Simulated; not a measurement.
# Calculated records

**The Cr2NF2 MXene bilayer (AA) between two gates**

The cell holds 10 atoms: 4 F, 4 Cr and 2 N. Its edges and angles: a = 2.990 Å, b = 2.990 Å, c = 52.247 Å, α = 90.0°, β = 90.0°, γ = 120.0°. Regions: layer 1: Cr2NF2 MXene, 5 atoms (2 F, 2 Cr and 1 N); layer 2: Cr2NF2 MXene, 5 atoms (2 F, 2 Cr and 1 N). Vacuum lies along c.

```xyz
10
Lattice="2.9901 0.0000 0.0000 -1.4951 2.5895 0.0000 0.0000 0.0000 52.2472" Properties=species:S:1:pos:R:3
F     0.0000    1.7264   20.3000
Cr    1.4951    0.8632   21.4807
N     0.0000    0.0000   22.6086
Cr    0.0000    1.7264   23.7365
F     1.4951    0.8632   24.9100
F     0.0000    1.7264   27.3372
Cr    1.4951    0.8632   28.5107
N     0.0000    0.0000   29.6386
Cr    0.0000    1.7264   30.7664
F     1.4951    0.8632   31.9472
```

| Quantity | Value |
| --- | --- |
| method | plane-wave DFT, PBE-D3(BJ), built-in PAW (and 1 further level or step) |
| program | unnamed code |
| settings of one run | cutoff 420 eV, 30×30×1 k-mesh, Fermi-Dirac occupations, smearing width 0.02585 eV, collinear spin, 2 layers, stack Cr2NF2 MXene bilayer (AA), gates two, opposite, displacement field 0, PAW set soft 2, distance from the layer to a gate 5 Å, starting moments 0.06 2.51 -0.07 2.51 0.06 0.06 2.51 -0.07 2.51 0.06 μB |
| cost | 8 runs, 43 min in all on 4 threads of Arm Neoverse V1, shared host (the runs of this entry) |
| notes | In doubt: warnings of the run leave room for a lower electronic state, so energies may not be the lowest and differences between runs may mislead. The run is spin-polarised, with a total moment of 12.08 μB a cell (absolute 12.42). The program’s warnings: other magnetic order and xc potential rough in thin density. The program flags that a lower electronic or magnetic state may exist in some of these runs, so differences between them are in doubt. The MXene’s terminations sit over the metal atoms of its far layer; the site over carbon or nitrogen, which some compounds prefer, was not run. |
| gap with uncharged gates | none |
| electrostatic distance between the gates | 9.63 Å |
| geometric distance between the gates | 21.6 Å |
| gap at 4.34 V/nm | none |

The stack has no gap, with or without a field of 4.3 V/nm. The layers screen the field: the voltage is that of a vacuum gap 12.0 Å narrower than the real distance.

[Logs are printed without paths, hosts, clocks, repeated set-up lines and the standing remarks that a program may print on its own settings, such as how far it seeks lower states.]

[Hosts, paths, dates, database ids (printed as entryN), source tags and the programs' standing remarks are cut or masked in the printed files.]

[Maps of the electrostatic potential energy from the program leave out the sawtooth potential of an applied field or a dipole correction, so their vacuum need not be flat; planar profiles and work functions include it.]
